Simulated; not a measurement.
# Sr on Pd(100): change of the work function, part 3 of 5

How does Sr on the top site change the work function of Pd(100) as the layer fills?

Plane-wave DFT, PBE, built-in PAW.

So far, work function, upper face (eV): step 2 (the clean slab) 5.10; step 3 (37 atoms, coverage 0.111 ML, cell 3x3) 2.58.

**4. The covered slab, k-mesh 6×6×1, coverage 0.25 ML**

System of this step: Sr/Pd(100). The cell holds 17 atoms: 16 Pd and 1 Sr. Cell: a = 5.501 Å, b = 5.501 Å, c = 27.439 Å, α = 90.0°, β = 90.0°, γ = 90.0°. Vacuum lies along c.

Another coverage, to see how the dipoles act on each other as their distance changes.

Input file input.yaml:

```yaml
crystal:
  lattice:
    - [5.5012907576, 0.0, 0.0]
    - [0.0, 5.5012907576, 0.0]
    - [0.0, 0.0, 27.4392539683]
  atoms:
    - { symbol: Pd, position: [0.25, 0.25, 0.3279972557] }
    - { symbol: Pd, position: [0.0, 0.0, 0.398881107] }
    - { symbol: Pd, position: [0.25, 0.25, 0.4719501353] }
    - { symbol: Pd, position: [0.0, 0.0, 0.544193147] }
    - { symbol: Pd, position: [0.25, 0.75, 0.3279972557] }
    - { symbol: Pd, position: [0.0, 0.5, 0.398881107] }
    - { symbol: Pd, position: [0.25, 0.75, 0.4719501353] }
    - { symbol: Pd, position: [0.0, 0.5, 0.544193147] }
    - { symbol: Pd, position: [0.75, 0.25, 0.3279972557] }
    - { symbol: Pd, position: [0.5, 0.0, 0.398881107] }
    - { symbol: Pd, position: [0.75, 0.25, 0.4719501353] }
    - { symbol: Pd, position: [0.5, 0.0, 0.544193147] }
    - { symbol: Pd, position: [0.75, 0.75, 0.3279972557] }
    - { symbol: Pd, position: [0.5, 0.5, 0.398881107] }
    - { symbol: Pd, position: [0.75, 0.75, 0.4719501353] }
    - { symbol: Pd, position: [0.5, 0.5, 0.544193147] }
    - { symbol: Sr, position: [0.0, 0.0, 0.6720027443] }
kpoints:
  mp_grid: { grid: [6, 6, 1] }
hamiltonian:
  xc: pbe
scf:
  occupations: { method: fermi_dirac, width: 0.1 }
  convergence: { dr2_threshold: 1.0e-08 }
efield:
  axis: 3
  dipole_correction: true
  ramp_position: 0.97
  ramp_width: 0.06
relax:
  f_tol: 0.02
  max_steps: 60
  constraints: [{ sites: [0, 1, 4, 5, 8, 9, 12, 13] }]
output:
  bader: true
  dos: { projected: true, e_range: [-8, 4] }
  write_potential: true
  write_density: true
  volumetric_format: npy
  elf: true
```

Launch:

```bash
dft run input.yaml --threads 4 --pin off --max-ram 12288MiB --backend cpu --events-out ev --progress --plain --runs-dir out
```

Numbers of over 12 decimals in the logs are rounded to 6 here.

What it wrote:

```text
[...]
Crystal: 17 atoms, lattice volume = 830.427 Å³
Basis set: ecut = 420 eV, 16199 PW (Γ), exchange–correlation on 80×80×384 points (8 copies of the dense FFT grid, shifted against one another)
Bands: 179, of which v1, the nominal top of the filled ones, is band 149 counted from 1 (148 counted from 0)
Symmetry: 8 space group operations
[...]
k-points: 10 of 36
[...]
SCF iter   1: F=—  HF=-115105.503401 eV  |F-HF|=—  |Δ(HF+E_count)|=         —  Δρ=1.20e-2  dr2=1.91e1  ethr=1.77e-3  p=0.531 e·Å  D=1.16e-1 V/Å  ΔV_dip=-3.18 eV  dr2_dipole=2.61e0  V_vac-E_F(+/−)=1.59/4.76 eV  ⟨swp⟩=8.5  Hψ=8313  notcnv=0  defer=23
[...]
SCF iter  14: F=-115104.872915 eV  HF=-115104.872915 eV  |F-HF|=6.34e-9  |Δ(HF+E_count)|=   1.29e-8  Δρ=3.88e-7  dr2=2.54e-9  ethr=3.36e-12  p=0.369 e·Å  D=8.04e-2 V/Å  ΔV_dip=-2.21 eV  dr2_dipole=1.99e-12  V_vac-E_F(+/−)=2.89/5.10 eV  ⟨swp⟩=16.3  Hψ=13615  notcnv=0
SCF 1 converged in 14 iterations: F = -115104.872915 eV  dr2 = 2.54e-9
[...]
relax step   1: F+E_penalty+E_count = -115104.87291525 eV  Δ(F+E_penalty+E_count) = +0.000e0 eV  max|allowed force component| = 1.360e0 eV/Å  Δτ_max = 0.0000 Å  (14 SCF iters, accepted)
[...]
SCF iter  12: F=-115105.167194 eV  HF=-115105.167194 eV  |F-HF|=9.31e-10  |Δ(HF+E_count)|=   5.01e-9  Δρ=4.76e-7  dr2=4.38e-9  ethr=3.36e-12  p=0.382 e·Å  D=8.32e-2 V/Å  ΔV_dip=-2.28 eV  dr2_dipole=5.74e-11  V_vac-E_F(+/−)=2.82/5.10 eV  ⟨swp⟩=8.3  Hψ=10406  notcnv=0
SCF 2 converged in 12 iterations: F = -115105.167194 eV  dr2 = 4.38e-9
[...]
relax step   2: F+E_penalty+E_count = -115105.16719416 eV  Δ(F+E_penalty+E_count) = -2.943e-1 eV  max|allowed force component| = 1.514e0 eV/Å  Δτ_max = 0.1981 Å  (12 SCF iters, accepted)
SCF iter   1: F=—  HF=-115105.485348 eV  |F-HF|=—  |Δ(HF+E_count)|=         —  Δρ=2.13e-3  dr2=1.12e-1  ethr=4.29e-4  p=0.382 e·Å  D=8.32e-2 V/Å  ΔV_dip=-2.28 eV  dr2_dipole=6.10e-5  V_vac-E_F(+/−)=2.82/5.11 eV  ⟨swp⟩=8.0  Hψ=5561  notcnv=0  defer=77
[...]
SCF iter  11: F=-115105.474114 eV  HF=-115105.474114 eV  |F-HF|=8.03e-9  |Δ(HF+E_count)|=   3.72e-8  Δρ=7.07e-7  dr2=8.59e-9  ethr=3.36e-12  p=0.399 e·Å  D=8.69e-2 V/Å  ΔV_dip=-2.38 eV  dr2_dipole=1.99e-10  V_vac-E_F(+/−)=2.72/5.10 eV  ⟨swp⟩=15.7  Hψ=13124  notcnv=0
SCF 3 converged in 11 iterations: F = -115105.474114 eV  dr2 = 8.59e-9
relax step   3: F+E_penalty+E_count = -115105.47411392 eV  Δ(F+E_penalty+E_count) = -3.069e-1 eV  max|allowed force component| = 1.599e0 eV/Å  Δτ_max = 0.1948 Å  (11 SCF iters, accepted)
[...]
relax step   4: F+E_penalty+E_count = -115105.82782166 eV  Δ(F+E_penalty+E_count) = -3.537e-1 eV  max|allowed force component| = 1.500e0 eV/Å  Δτ_max = 0.1969 Å  (12 SCF iters, accepted)
[...]
relax step   5: F+E_penalty+E_count = -115106.10446151 eV  Δ(F+E_penalty+E_count) = -2.766e-1 eV  max|allowed force component| = 1.034e0 eV/Å  Δτ_max = 0.1960 Å  (12 SCF iters, accepted)
[...]
relax step   6: F+E_penalty+E_count = -115106.25491195 eV  Δ(F+E_penalty+E_count) = -1.505e-1 eV  max|allowed force component| = 4.706e-1 eV/Å  Δτ_max = 0.1949 Å  (12 SCF iters, accepted)
[...]
relax step   7: F+E_penalty+E_count = -115106.31564822 eV  Δ(F+E_penalty+E_count) = -6.074e-2 eV  max|allowed force component| = 1.016e-1 eV/Å  Δτ_max = 0.2000 Å  (13 SCF iters, accepted)
[...]
relax step   8: F+E_penalty+E_count = -115106.32312838 eV  Δ(F+E_penalty+E_count) = -7.480e-3 eV  max|allowed force component| = 3.009e-2 eV/Å  Δτ_max = 0.0472 Å  (11 SCF iters, accepted)
SCF iter   1: F=—  HF=-115106.323755 eV  |F-HF|=—  |Δ(HF+E_count)|=         —  Δρ=5.02e-4  dr2=2.34e-3  ethr=7.99e-6  p=0.495 e·Å  D=1.08e-1 V/Å  ΔV_dip=-2.96 eV  dr2_dipole=2.57e-5  V_vac-E_F(+/−)=2.14/5.10 eV  ⟨swp⟩=2.6  Hψ=3229  notcnv=0  defer=84
[...]
SCF iter   9: F=-115106.323462 eV  HF=-115106.323462 eV  |F-HF|=9.90e-10  |Δ(HF+E_count)|=   3.09e-8  Δρ=4.99e-7  dr2=4.15e-9  ethr=3.36e-12  p=0.495 e·Å  D=1.08e-1 V/Å  ΔV_dip=-2.96 eV  dr2_dipole=4.38e-10  V_vac-E_F(+/−)=2.13/5.09 eV  ⟨swp⟩=12.0  Hψ=12927  notcnv=0
SCF 9 converged in 9 iterations: F = -115106.323462 eV  dr2 = 4.15e-9
relax step   9: F+E_penalty+E_count = -115106.32346224 eV  Δ(F+E_penalty+E_count) = -3.339e-4 eV  max|allowed force component| = 4.187e-3 eV/Å  Δτ_max = 0.0099 Å  (9 SCF iters, accepted)
[...]
SCF converged after 9 iterations
Free energy (F): -115106.323462 eV
[...]
Internal energy: -115105.351993 eV  (E = F + TS)
E sigma→0 (E₀):  -115105.837728 eV
Entropy (-TS):   -0.971469 eV (-57.145 meV/atom)
Fermi energy:    3.624378 eV
Dipole field:    D = 0.107889 V/Å  (p = 0.495129 e·Å, saw-weighted, corrected)
Work function:   Φ+ = 2.1342 eV   Φ− = 5.0947 eV
[...]
--- Forces (eV/Å), atoms counted from 1 ---
  atom   1  Pd     0.00112751     0.00112751    -0.18254448
  atom   2  Pd     0.00000000     0.00000000     0.36176267
  atom   3  Pd     0.00104862     0.00104862    -0.00418655
  atom   4  Pd     0.00000000     0.00000000    -0.00327845
  atom   5  Pd     0.00112751    -0.00112751    -0.18254448
  atom   6  Pd     0.00000000     0.00000000     0.18521735
  atom   7  Pd     0.00104862    -0.00104862    -0.00418655
  atom   8  Pd     0.00000000     0.00000000    -0.00115115
  atom   9  Pd    -0.00112751     0.00112751    -0.18254448
  atom  10  Pd     0.00000000     0.00000000     0.18521735
  atom  11  Pd    -0.00104862     0.00104862    -0.00418655
  atom  12  Pd     0.00000000     0.00000000    -0.00115115
  atom  13  Pd    -0.00112751    -0.00112751    -0.18254448
  atom  14  Pd     0.00000000     0.00000000     0.01319717
  atom  15  Pd    -0.00104862    -0.00104862    -0.00418655
  atom  16  Pd     0.00000000     0.00000000     0.00373472
  atom  17  Sr    -0.00000000     0.00000000     0.00341476
  max |Σ_I F_I| component: 3.92e-5 eV/Å
--- Band table (eV; the first three rows and the last of 10) ---
  k-point 0: bands = [... 145 lower, 3.6178, 3.6791, 3.6791, 3.9890, 4.0211, 4.1220, 4.2696, 4.5507, ... 26 higher]
  k-point 1: bands = [... 145 lower, 3.5418, 3.7246, 3.7551, 3.7896, 3.8024, 3.9432, 4.0385, 4.0450, ... 26 higher]
  k-point 2: bands = [... 145 lower, 3.4587, 3.4906, 3.5052, 3.5551, 3.5955, 3.6781, 3.7268, 3.7639, ... 26 higher]
  k-point 9: bands = [... 145 lower, 3.0199, 3.0199, 3.0258, 3.5430, 3.5435, 3.5953, 3.5953, 4.0655, ... 26 higher]
--- Relaxed structure (9 steps of the walk, 9 accepted, 0 SCFs on fresh bases) ---
  F+E_penalty+E_count = -115106.32346224 eV   max|allowed force component| = 4.187e-3 eV/Å
  atoms:
    - { symbol: Pd, position: [0.25, 0.25, 0.3279972557] }
    - { symbol: Pd, position: [0.0, 0.0, 0.398881107] }
    - { symbol: Pd, position: [0.254705, 0.254705, 0.472413] }
    - { symbol: Pd, position: [0, 0.0, 0.537334] }
    - { symbol: Pd, position: [0.25, 0.75, 0.3279972557] }
    - { symbol: Pd, position: [0.0, 0.5, 0.398881107] }
    - { symbol: Pd, position: [0.254705, 0.745295, 0.472413] }
    - { symbol: Pd, position: [0, 0.5, 0.550050] }
    - { symbol: Pd, position: [0.75, 0.25, 0.3279972557] }
    - { symbol: Pd, position: [0.5, 0.0, 0.398881107] }
    - { symbol: Pd, position: [0.745295, 0.254705, 0.472413] }
    - { symbol: Pd, position: [0.5, 0.0, 0.550050] }
    - { symbol: Pd, position: [0.75, 0.75, 0.3279972557] }
    - { symbol: Pd, position: [0.5, 0.5, 0.398881107] }
    - { symbol: Pd, position: [0.745295, 0.745295, 0.472413] }
    - { symbol: Pd, position: [0.5, 0.5, 0.548402] }
    - { symbol: Sr, position: [0, 0.0, 0.629771] }
--- Bader charges: 17 sites ---
  site symbol  charge [e]  shift [e]
     0     Pd     -0.0260     0.0000
     1     Pd      0.0285     0.0000
     2     Pd      0.0040     0.0000
     3     Pd     -0.2932     0.0001
     4     Pd     -0.0260     0.0000
     5     Pd      0.0289     0.0000
     6     Pd      0.0040     0.0000
     7     Pd     -0.3425     0.0000
     8     Pd     -0.0260     0.0000
     9     Pd      0.0289     0.0000
    10     Pd      0.0040     0.0000
    11     Pd     -0.3425     0.0000
    12     Pd     -0.0260     0.0000
    13     Pd      0.0232     0.0000
    14     Pd      0.0040     0.0000
    15     Pd     -0.1451     0.0000
    16     Sr      1.1022     0.0001
  estimated error of the sums over rays = 4.6e-4 e
```

Run time: 6.1 min. Hardware: 4 threads of Intel Xeon Platinum 8375C at 2.90GHz (Ice Lake), shared host; peak memory 3.8 GiB; 23 min of CPU time.

Relaxation path:

```
step  energy less that of the first step (eV)  largest force component (eV/Å)
   1                                   0.0000                          1.3598
   2                                  -0.2943                          1.5145
   3                                  -0.6012                          1.5990
   4                                  -0.9549                          1.5000
   5                                  -1.2315                          1.0344
   6                                  -1.3820                          0.4706
   7                                  -1.4427                          0.1016
   8                                  -1.4502                          0.0301
   9                                  -1.4505                          0.0042
```

The run keeps the 8 symmetry operations that it works with, so distortions that break them were not tested.

The atoms that moved most (Å):

```
atom      dx      dy      dz  length
Sr17   0.000   0.000  -1.159   1.159
 Pd4   0.000   0.000  -0.188   0.188
Pd12   0.000   0.000   0.161   0.161
 Pd8   0.000   0.000   0.161   0.161
Pd16   0.000   0.000   0.115   0.115
 Pd3   0.026   0.026   0.013   0.039
 Pd7   0.026  -0.026   0.013   0.039
Pd11  -0.026   0.026   0.013   0.039
```

The relaxed structure:

```xyz
17
Lattice="5.5013 0.0000 0.0000 0.0000 5.5013 0.0000 0.0000 0.0000 27.4393" Properties=species:S:1:pos:R:3
Pd    1.3753    1.3753    9.0000
Pd    0.0000    0.0000   10.9450
Pd    1.4012    1.4012   12.9627
Pd    0.0000    0.0000   14.7441
Pd    1.3753    4.1260    9.0000
Pd    0.0000    2.7506   10.9450
Pd    1.4012    4.1001   12.9627
Pd    0.0000    2.7506   15.0930
Pd    4.1260    1.3753    9.0000
Pd    2.7506    0.0000   10.9450
Pd    4.1001    1.4012   12.9627
Pd    2.7506    0.0000   15.0930
Pd    4.1260    4.1260    9.0000
Pd    2.7506    2.7506   10.9450
Pd    4.1001    4.1001   12.9627
Pd    2.7506    2.7506   15.0477
Sr    0.0000    0.0000   17.2804
```

This step gave:

| Quantity | Value |
| --- | --- |
| energy at zero smearing | -115105.8377 eV |
| work function, upper face | 2.134 eV |
| work function, lower face | 5.095 eV |
| dipole along the normal | 0.4951 e·Å |
| step between the vacuum levels | -2.960 eV |

The density of states has structure finer than the step of the table below, so its rows give means over 0.25 eV, whole bins alone (the curve runs from -8 to 1.98 eV). Peaks (eV: height): -2.920: 55.9, -2.530: 63.0, -2.170: 59.4, -1.530: 56.8, -0.540: 50.8, -0.090: 55.1, -0.030: 70.9.

Density of states against energy, zero at the Fermi level; means over each step:

```
energy (eV)  density of states (states/eV a cell)
      -6.75                                     0
      -6.50                                0.0115
      -6.25                                 0.987
      -6.00                                  1.13
      -5.75                                  1.34
      -5.50                                  1.46
      -5.25                                  1.65
      -5.00                                  4.04
      -4.75                                  15.6
      -4.50                                  25.8
      -4.25                                  31.8
      -4.00                                  29.9
      -3.75                                  34.0
      -3.50                                  25.6
      -3.25                                  26.9
      -3.00                                  29.3
      -2.75                                  31.2
      -2.50                                  37.7
      -2.25                                  41.9
      -2.00                                  31.4
      -1.75                                  31.3
      -1.50                                  42.9
      -1.25                                  32.8
      -1.00                                  41.0
      -0.75                                  37.1
      -0.50                                  41.6
      -0.25                                  37.1
       0.00                                  36.7
       0.25                                  11.4
       0.50                                  5.89
       0.75                                  7.19
       1.00                                  6.48
       1.25                                  7.09
       1.50                                  6.83
       1.75                                  7.06
```

Projected DOS per atom over height of the atomic layer and energy from the Fermi level. Layers: Pd4 Pd4 Pd4 Pd4 Sr from below.

Ten even steps from '_' (0.00 states/eV) to '@' (2.87 states/eV), each cell a mean:
```
__________
__________
________..
..______..
**##**==..
@@##**%%..
@@++##%%..
%%++**@@..
%%====%%..
%%%%##%%..
++******__
++++++**__
++******__
==@@##--__
..****::__
__________
__________
__________
__________
__________
__________
__________
```
Columns: height of the atomic layer (Å) from 9 to 17.3 (not evenly spaced); rows upwards: energy from the Fermi level (eV) from -7.96 to 1.95.

Valence density in the ca plane at fractional y = 0.000, with atoms of Pd and Sr within 0.2 Å of it. It is the smooth field of the valence electrons, not physical close to the nuclei.

Values in units of 1e0 e/Å³, 8 rows by 16 columns, each cell a mean:
```
0.1 0.2 5.2 3.7 0.2 0.4 6.5 2.4 1.1 2.1 0.3 0.0 0.0 0.0 0.0 0.0
0.2 0.2 0.5 0.4 0.2 0.2 0.5 0.3 0.2 0.4 0.1 0.0 0.0 0.0 0.0 0.0
0.2 0.2 1.0 0.8 0.2 0.2 0.8 1.0 0.1 0.0 0.0 0.0 0.0 0.0 0.0 0.0
0.1 0.3 7.2 5.2 0.2 0.2 5.3 7.1 0.2 0.0 0.0 0.0 0.0 0.0 0.0 0.0
0.1 0.2 5.2 3.7 0.2 0.2 3.8 5.2 0.2 0.0 0.0 0.0 0.0 0.0 0.0 0.0
0.2 0.2 0.5 0.4 0.2 0.2 0.4 0.4 0.1 0.0 0.0 0.0 0.0 0.0 0.0 0.0
0.2 0.2 1.0 0.8 0.2 0.3 1.3 0.5 0.4 0.8 0.1 0.0 0.0 0.0 0.0 0.0
0.1 0.3 7.2 5.2 0.2 0.5 8.9 3.3 1.3 2.2 0.4 0.0 0.0 0.0 0.0 0.0
```
Columns run along c (16.0 Å, from fractional 0.30 to 0.88 of the cell), rows up along a (5.5 Å). Atoms in or near the plane, at fractional coordinates: Pd at (0.40, 0.00), Pd at (0.54, 0.00), Pd at (0.40, 0.50), Pd at (0.55, 0.50), Sr at (0.63, 0.00).

ELF in the ca plane at fractional y = 0.000, with atoms of Pd and Sr within 0.2 Å of it. It is the smooth field of the valence electrons, not physical close to the nuclei.

Ten even steps from '0' (0.00) to '9' (0.85), each cell a mean:
```
11122365564211125545533874797312344310000000
12222245542222223555432699995112343210000000
22222223322222222233231257742012332110000000
22222222222222222222222111110012221100000000
22222223322222222223222210000112211000000000
11222245542221122355542322111111110000000000
11122364464211112554553333332221100000000000
11122464464211112553553333333221100000000000
11122355553211112455543333222221100000000000
12222234432222222234432221001111110000000000
22222222222222222222222100000012221000000000
22222222222222222222231134421012332100000000
12222234432222222344321489973112333210000000
11122355553211124555532897996212343210000000
11122464464211125535533961598312344311000000
```
Columns run along c (16.0 Å, from fractional 0.30 to 0.88 of the cell), rows up along a (5.5 Å). Atoms in or near the plane, at fractional coordinates: Pd at (0.40, 0.00), Pd at (0.54, 0.00), Pd at (0.40, 0.50), Pd at (0.55, 0.50), Sr at (0.63, 0.00).

Electrostatic potential energy in the ca plane at fractional y = 0.000, with atoms of Pd and Sr within 0.2 Å of it. With pseudopotentials it is smooth inside the atoms' cores, unlike the true potential.

Values in eV, 8 rows by 16 columns, each cell a mean:
```
  7   4 -35 -25   6   2 -41 -17 -24 -55  -4   5   6   7   7   7
  5   5   0   2   5   5  -1   3   0  -6   2   5   6   7   7   7
  5   5  -7  -3   5   6  -3  -6   6   5   5   6   6   7   7   7
  7   4 -43 -33   6   6 -32 -42   5   7   6   6   6   7   7   7
  7   4 -35 -25   6   6 -25 -33   5   6   6   6   6   7   7   7
  5   5   0   2   5   6   2   1   5   3   4   6   6   7   7   7
  5   5  -7  -3   6   4  -9  -1  -4 -17   1   5   6   7   7   7
  7   4 -43 -33   6   0 -51 -23 -31 -63  -6   5   6   6   7   7
```
Columns run along c (16.0 Å, from fractional 0.30 to 0.88 of the cell; values clipped at the 3rd and 97th percentile), rows up along a (5.5 Å). Atoms in or near the plane, at fractional coordinates: Pd at (0.40, 0.00), Pd at (0.54, 0.00), Pd at (0.40, 0.50), Pd at (0.55, 0.50), Sr at (0.63, 0.00).

The relaxation took 9 steps and lowered the energy by 1.5 eV; the largest force on the free atoms ends at 0.0042 eV/Å.

By hand: a sheet of dipoles makes a step −p/(ε₀A) in the electron's potential. With e/ε₀ = 180.95 V·Å, p = 0.4951 e·Å and A = 30.26 Å², that is −180.95 × (0.4951) / 30.26 = -2.960 eV, and the two vacuum levels of the run differ by -2.960 eV.

The covered face has 2.13 eV, -2.97 eV against the clean one; the bare back face has moved by -0.01 eV, a measure of how thin the slab is.

(Part 3 of 5 ends here.)

[Logs are printed without paths, hosts, clocks, repeated set-up lines and the standing remarks that a program may print on its own settings, such as how far it seeks lower states.]

[Hosts, paths, dates, database ids (printed as entryN), source tags and the programs' standing remarks are cut or masked in the printed files.]

[Maps of the electrostatic potential energy from the program leave out the sawtooth potential of an applied field or a dipole correction, so their vacuum need not be flat; planar profiles and work functions include it.]
